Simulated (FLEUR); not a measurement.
# Magnetic state of CoO from several starts, part 2 of 3

Aim: find out whether CoO carries moments, and which collinear order costs least.

FLEUR MaX-R8.1; PBEsol; all-electron FLAPW, Dirac cores, scalar-relativistic bands.

So far, largest spin moment in the muffin-tin sphere (μB): step 2 (run 1 (ferro +)) 2.61.

## (3) Run 2 (antiferro q=(0,0,1/2) +-)

Reversing part of the moments tests the sign of the couplings between them.

The cell is doubled to 4 atoms to hold this order. The mesh is halved along the doubled vector, so that both cells sample the same points. The k list default-1 (kpts.xml, not shown) is a Γ-centred 8×8×4 mesh.

Contents of inp.xml:

```
<?xml version="1.0" encoding="UTF-8" standalone="no"?>
<fleurInput fleurInputVersion="0.39">
   <comment>
      CoO
   </comment>
   <calculationSetup>
      <cutoffs Kmax="4.23" Gmax="12.7" GmaxXC="12.7" numbands="0"/>
      <scfLoop itmax="130" minDistance="0.00002" maxIterBroyd="15" imix="Anderson" alpha="0.05" precondParam="0.0" spinf="2.0" sdNocoIR="T"/>
      <coreElectrons ctail="T" frcor="F" kcrel="0" coretail_lmax="0"/>
      <xcFunctional name="PBEs" relativisticCorrections="F"/>
      <magnetism jspins="2"/>
      <soc l_soc="F" theta="0.0" phi="0.0" spav="F"/>
      <expertModes spex="0" secvar="F"/>
      <geometryOptimization l_f="F" forcealpha="1.0" forcemix="BFGS" epsdisp="0.00001" epsforce="0.00001"/>
      <ldaU l_linMix="F" mixParam="0.05" spinf="1.0"/>
   </calculationSetup>
   <cell>
      <bzIntegration valenceElectrons="46.0" mode="hist" fermiSmearingEnergy="0.00110248">
         <kPointListSelection listName="default-1"/>
         <xi:include xmlns:xi="http://www.w3.org/2001/XInclude" href="kpts.xml"> </xi:include>
      </bzIntegration>
      <xi:include xmlns:xi="http://www.w3.org/2001/XInclude" href="sym.xml"> </xi:include>
      <bulkLattice scale="1.0">
         <bravaisMatrix>
            <row-1>    0.0000000000000000     4.0279512345848998     4.0279512345848998</row-1>
            <row-2>    4.0279512345848998     0.0000000000000000     4.0279512345848998</row-2>
            <row-3>    8.0559024691697996     8.0559024691697996     0.0000000000000000</row-3>
         </bravaisMatrix>
      </bulkLattice>
   </cell>
   <atomSpecies>
      <species name="Cobalt (Co3.000" element="Co" atomicNumber="27">
         <mtSphere radius="2.51" gridPoints="829" logIncrement="0.015"/>
         <atomicCutoffs lmax="10" lnonsphr="8"/>
         <electronConfig flipSpins="F">
            <coreConfig>(1s1/2) (2s1/2) (2p1/2) (2p3/2)</coreConfig>
            <valenceConfig>(3s1/2) (3p1/2) (3p3/2) (4s1/2) (3d3/2) (3d5/2)</valenceConfig>
            <stateOccupation state="(3d3/2)" spinUp="2.0" spinDown="0.8"/>
            <stateOccupation state="(3d5/2)" spinUp="3.0" spinDown="1.2"/>
         </electronConfig>
         <energyParameters s="4" p="4" d="3" f="4"/>
         <lo type="SCLO" l="0" n="3" eDeriv="0"/>
         <lo type="SCLO" l="1" n="3" eDeriv="0"/>
      </species>
      <species name="Cobalt (Co-3.000" element="Co" atomicNumber="27">
         <mtSphere radius="2.51" gridPoints="829" logIncrement="0.015"/>
         <atomicCutoffs lmax="10" lnonsphr="8"/>
         <electronConfig flipSpins="F">
            <coreConfig>(1s1/2) (2s1/2) (2p1/2) (2p3/2)</coreConfig>
            <valenceConfig>(3s1/2) (3p1/2) (3p3/2) (4s1/2) (3d3/2) (3d5/2)</valenceConfig>
            <stateOccupation state="(3d3/2)" spinUp="0.8" spinDown="2.0"/>
            <stateOccupation state="(3d5/2)" spinUp="1.2" spinDown="3.0"/>
         </electronConfig>
         <energyParameters s="4" p="4" d="3" f="4"/>
         <lo type="SCLO" l="0" n="3" eDeriv="0"/>
         <lo type="SCLO" l="1" n="3" eDeriv="0"/>
      </species>
      <species name="Oxygen (O)" element="O" atomicNumber="8">
         <mtSphere radius="1.42" gridPoints="471" logIncrement="0.022"/>
         <atomicCutoffs lmax="6" lnonsphr="4"/>
         <electronConfig flipSpins="F">
            <coreConfig>(1s1/2)</coreConfig>
            <valenceConfig>(2s1/2) (2p1/2) (2p3/2)</valenceConfig>
            <stateOccupation state="(2p1/2)" spinUp="0.666667" spinDown="0.666667"/>
            <stateOccupation state="(2p3/2)" spinUp="1.333333" spinDown="1.333333"/>
         </electronConfig>
         <energyParameters s="2" p="2" d="3" f="4"/>
      </species>
   </atomSpecies>
   <atomGroups>
      <atomGroup species="Cobalt (Co3.000">
         <relPos label="                   1">.0000000000 .0000000000 .0000000000</relPos>
         <force calculate="T" relaxXYZ="TTT"/>
      </atomGroup>
      <atomGroup species="Cobalt (Co-3.000">
         <relPos label="                   2">.0000000000 .0000000000 1.000/2.000</relPos>
         <force calculate="T" relaxXYZ="TTT"/>
      </atomGroup>
      <atomGroup species="Oxygen (O)">
         <relPos label="                   3">1.000/2.000 1.000/2.000 1.000/4.000</relPos>
         <relPos label="                   4">1.000/2.000 1.000/2.000 -1.000/4.000</relPos>
         <force calculate="T" relaxXYZ="TTT"/>
      </atomGroup>
   </atomGroups>
   <output dos="F" band="F" slice="F">
      <bandDOS minEnergy="-.5*Htr" maxEnergy="0.5*Htr" sigma="0.015" storeEVData="T"/>
      <plotting iplot="0" polar="F">
         <plot TwoD="T" vec1="  1.0  0.0  0.0" vec2="  0.0  1.0  0.0" vec3="  0.0  0.0  1.0" zero="  0.0  0.0  0.0" file="plot"/>
      </plotting>
      <moessbauerParams electricFieldGradient="F" isomerShift="F" coreHyperfine="F" valenceHyperfine="F"/>
   </output>
</fleurInput>
```

Contents of crystal.txt:

```
CoO
&input film=F cartesian=F /
0.00000000000  2.13150000000  2.13150000000
2.13150000000  0.00000000000  2.13150000000
4.26300000000  4.26300000000  0.00000000000
1.8897261246
1.0 1.0 1.0

4
27 0.00000000000  0.00000000000  0.00000000000 : 3.000
27 0.00000000000  0.00000000000  0.50000000000 : -3.000
8 0.50000000000  0.50000000000  0.25000000000
8 0.50000000000  0.50000000000  0.75000000000

&kpt div1=8 div2=8 div3=4 gamma=T /
```

Started as:

```bash
$ OMP_NUM_THREADS=1 inpgen -f crystal.txt > inpgen.log  # inp.xml is then edited as shown
$ OMP_NUM_THREADS=1 mpirun -n 4 fleur_MPI > fleur.log
```

Output:

```text
[banner, memory and clock lines left out]
Welcome to FLEUR        (www.flapw.de)
      MaX-Release 8.1          (www.max-centre.eu)

 ========== k-point set info ==========
 Selected k-point list: default-1
 k-point list type: mesh
 0 x 0 x 0
 Number of k points: 80

 ------------Calculation Setup---------------------------
 Number of PE/node        :            4
 Number of OMP-threads    :            1
 k-points in parallel     :            4
 pe's per k-point         :            1
 No of k-point loops      :           20
 Eigenvalue solver        :       lapack
 Number of basis functions:          366
 Approximate size of matrices (H+S) per k-point:         0.002 GB
 Iteration:     1   Distance:      26.02044029 me/bohr^3
 Iteration:     2   Distance:      23.04637424 me/bohr^3
 Iteration:     3   Distance:      15.03965816 me/bohr^3
 Iteration:     4   Distance:      12.72306604 me/bohr^3
 Iteration:     5   Distance:       6.93560781 me/bohr^3
 Iteration:     6   Distance:       3.87118518 me/bohr^3
 Iteration:     7   Distance:       1.32303669 me/bohr^3
 Iteration:     8   Distance:       1.35284333 me/bohr^3
 Iteration:     9   Distance:       0.94835908 me/bohr^3
 Iteration:    10   Distance:       0.85608249 me/bohr^3
 Iteration:    11   Distance:       0.72019944 me/bohr^3
 Iteration:    12   Distance:       0.54379258 me/bohr^3
 Iteration:    13   Distance:       0.08815814 me/bohr^3
 Iteration:    14   Distance:       0.12950373 me/bohr^3
 Iteration:    15   Distance:       0.01188156 me/bohr^3
 Iteration:    16   Distance:       0.00982159 me/bohr^3
 Iteration:    17   Distance:       0.01143302 me/bohr^3
 Iteration:    18   Distance:       0.00803094 me/bohr^3
 Iteration:    19   Distance:       0.00568472 me/bohr^3
 Iteration:    20   Distance:       0.00240734 me/bohr^3
 Iteration:    21   Distance:       0.00161507 me/bohr^3
 Iteration:    22   Distance:       0.00112072 me/bohr^3
 Iteration:    23   Distance:       0.00066071 me/bohr^3
 Iteration:    24   Distance:       0.00007665 me/bohr^3
 Iteration:    25   Distance:       0.00019610 me/bohr^3
 Iteration:    26   Distance:       0.00001346 me/bohr^3

 ********************************************************************
 Run finished successfully
 Stop message:
   all done
 ********************************************************************

--- out.xml (last complete iteration) ---
<iteration numberForCurrentRun="   26" overallNumber="   26">
         [... left out ...]
         <bandgap value="0.0000000837" units="eV"/>
         <sumValenceSingleParticleEnergies value="-31.3117905941" units="Htr"/>
         <FermiEnergy value="0.3148717704" units="Htr"/>
         <valenceDensity>
            <mtCharges spin="1">
               <mtCharge atomType="1" total="9.3757974" s="1.1772509" p="3.2233217" d="4.8972887" f="0.0546080"/>
               <mtCharge atomType="2" total="6.9380913" s="1.1794801" p="3.2312897" d="2.4494773" f="0.0553726"/>
               <mtCharge atomType="3" total="2.2493013" s="0.7073951" p="1.5373213" d="0.0040789" f="0.0004258"/>
            </mtCharges>
            <mtCharges spin="2">
               <mtCharge atomType="1" total="6.9380918" s="1.1794801" p="3.2312897" d="2.4494777" f="0.0553726"/>
               <mtCharge atomType="2" total="9.3757974" s="1.1772509" p="3.2233217" d="4.8972887" f="0.0546080"/>
               <mtCharge atomType="3" total="2.2493013" s="0.7073951" p="1.5373213" d="0.0040789" f="0.0004258"/>
            </mtCharges>
            <spinDependentCharge spin="1" total="22.9999998" interstitial="2.1875084" mtSpheres="20.8124914"/>
            <spinDependentCharge spin="2" total="23.0000002" interstitial="2.1875084" mtSpheres="20.8124919"/>
            <totalCharge value="46.0000000000"/>
         </valenceDensity>
         [... left out ...]
         <magneticMomentsInMTSpheres units="muBohr">
            <globalMagMoment atomType="1" vec="0.00000   0.00000   2.43771"/>
            <localMagMoment atomType="1" vec="0.00000   0.00000   2.43771"/>
            <globalMagMoment atomType="2" vec="0.00000   0.00000  -2.43771"/>
            <localMagMoment atomType="2" vec="0.00000   0.00000  -2.43771"/>
            <globalMagMoment atomType="3" vec="0.00000   0.00000   0.00000"/>
            <localMagMoment atomType="3" vec="0.00000   0.00000   0.00000"/>
         </magneticMomentsInMTSpheres>
         [... left out ...]
         <totalEnergy value="    -2934.4548672514" units="Htr">
            <sumOfEigenvalues value="    -1678.8119934819">
               <coreElectrons value="-1647.5002028878"/>
               <valenceElectrons value="-31.3117905941"/>
            </sumOfEigenvalues>
            <densityCoulombPotentialIntegral value="-4478.5794059516"/>
            <densityEffectivePotentialIntegral value="-4653.2135314875"/>
            <chargeDenXCDenIntegral value="-133.4173113966"/>
            <FockExchangeEnergyValence value="0.0000000000"/>
            <FockExchangeEnergyCore value="0.0000000000"/>
         [... left out ...]
            <tkbTimesEntropy value="0.0010198019"/>
            <freeEnergy value="-2934.4558870532"/>
            <extrapolationTo0K value="-2934.4553771523"/>
         </totalEnergy>
         <densityConvergence units="me/bohr^3">
            <chargeDensity spin="1" distance="0.0000107372"/>
            <chargeDensity spin="2" distance="0.0000068573"/>
            <overallChargeDensity distance="0.0000119814"/>
            <spinDensity distance="0.0000134561"/>
         </densityConvergence>
      </iteration>
```

It took 93 s on 4 MPI ranks of Intel Xeon Platinum 8259CL at 2.50GHz (Skylake/Cascade Lake), shared host; peak memory 0.4 GiB; 6.2 min of CPU time.

Spin moment in the muffin-tin sphere by atom:

```tsv
atom	spin moment in the muffin-tin sphere (μB)
Co1	2.44
Co2	-2.44
O3	0.00
O4	0.00
```

Numbers from this step:

| Property | Result |
| --- | --- |
| free energy | -79850.6126 eV |
| program's band gap on this mesh (in a metal only a level spacing) | 8.37e-8 eV |
| magnetization | 0 μB |
| final state | antiferromagnetic |

It lies 140 meV a seeded atom under the first start, and its largest moment is 2.44 μB against 2.61 μB.

## (4) Order 3, typed as antiferro q=(0,1/2,1/2) +-

Reversing part of the moments tests the sign of the couplings between them.

The cell is doubled to 4 atoms to hold this order. The mesh is halved along the doubled vector, so that both cells sample the same points. The k list default-1 (kpts.xml, not shown) is a Γ-centred 8×4×8 mesh.

inp.xml, as its differences from that of step 3:

```diff
@@ -25,4 +25,4 @@
             <row-1>    0.0000000000000000     4.0279512345848998     4.0279512345848998</row-1>
-            <row-2>    4.0279512345848998     0.0000000000000000     4.0279512345848998</row-2>
-            <row-3>    8.0559024691697996     8.0559024691697996     0.0000000000000000</row-3>
+            <row-2>    8.0559024691697996     0.0000000000000000     8.0559024691697996</row-2>
+            <row-3>    8.0559024691697996     4.0279512345848998     4.0279512345848998</row-3>
          </bravaisMatrix>
@@ -75,3 +75,3 @@
       <atomGroup species="Cobalt (Co-3.000">
-         <relPos label="                   2">.0000000000 .0000000000 1.000/2.000</relPos>
+         <relPos label="                   2">.0000000000 1.000/2.000 .0000000000</relPos>
          <force calculate="T" relaxXYZ="TTT"/>
@@ -79,4 +79,7 @@
       <atomGroup species="Oxygen (O)">
-         <relPos label="                   3">1.000/2.000 1.000/2.000 1.000/4.000</relPos>
-         <relPos label="                   4">1.000/2.000 1.000/2.000 -1.000/4.000</relPos>
+         <relPos label="                   3">1.000/2.000 .0000000000 1.000/2.000</relPos>
+         <force calculate="T" relaxXYZ="TTT"/>
+      </atomGroup>
+      <atomGroup species="Oxygen (O)">
+         <relPos label="                   4">1.000/2.000 1.000/2.000 1.000/2.000</relPos>
          <force calculate="T" relaxXYZ="TTT"/>
```

Contents of crystal.txt:

```
CoO
&input film=F cartesian=F /
0.00000000000  2.13150000000  2.13150000000
4.26300000000  0.00000000000  4.26300000000
4.26300000000  2.13150000000  2.13150000000
1.8897261246
1.0 1.0 1.0

4
27 0.00000000000  0.00000000000  0.00000000000 : 3.000
27 0.00000000000  0.50000000000  0.00000000000 : -3.000
8 0.50000000000  0.00000000000  0.50000000000
8 0.50000000000  0.50000000000  0.50000000000

&kpt div1=8 div2=4 div3=8 gamma=T /
```

Output:

```text
[banner, memory and clock lines left out]
Welcome to FLEUR        (www.flapw.de)
      MaX-Release 8.1          (www.max-centre.eu)

 ========== k-point set info ==========
 Selected k-point list: default-1
 k-point list type: mesh
 0 x 0 x 0
 Number of k points: 80

 [... set-up left out ...]
 Iteration:     1   Distance:      26.86024498 me/bohr^3
 Iteration:     2   Distance:      24.05228043 me/bohr^3
 Iteration:     3   Distance:      18.62954949 me/bohr^3
 Iteration:     4   Distance:      20.97266462 me/bohr^3
 Iteration:     5   Distance:       9.09447437 me/bohr^3
[...]
<sumOfEigenvalues value="    -1678.7291527288">
               <coreElectrons value="-1647.4680783327"/>
               <valenceElectrons value="-31.2610743961"/>
            </sumOfEigenvalues>
         [... left out ...]
            <freeEnergy value="-2934.4391746136"/>
            <extrapolationTo0K value="-2934.4386500282"/>
         </totalEnergy>
         <densityConvergence units="me/bohr^3">
            <chargeDensity spin="1" distance="0.0000110752"/>
            <chargeDensity spin="2" distance="0.0000104447"/>
            <overallChargeDensity distance="0.0000123198"/>
            <spinDensity distance="0.0000176558"/>
         </densityConvergence>
      </iteration>
```

Run time: 1.9 min. Hardware: 4 MPI ranks; peak memory 0.45 GiB.

Spin moment in the muffin-tin sphere by atom:

```tsv
atom	spin moment in the muffin-tin sphere (μB)
Co1	2.44
Co2	-2.44
O3	-0.10
O4	0.10
```

This step gave:

- free energy: -79850.1578 eV
- program's band gap on this mesh (in a metal only a level spacing): 4.50e-9 eV
- magnetization: 0 μB
- final state: antiferromagnetic

It lies 87.1 meV a seeded atom over the first start, and its largest moment is 2.44 μB against 2.61 μB.

(Continued in part 3 of 3.)

[Logs and program files are shortened in this print: banners, set-up blocks, solver, clock and traceback lines can be left out without a mark of their own.]

[Logs are printed without paths, hosts, clocks, repeated set-up lines and the standing remarks that a program may print on its own settings, such as how far it seeks lower states.]

[Hosts, paths, dates, database ids (printed as entryN), source tags and the programs' standing remarks are cut or masked in the printed files.]

[Where a cell is said to come from a database of computed structures, the database is the Materials Project.]
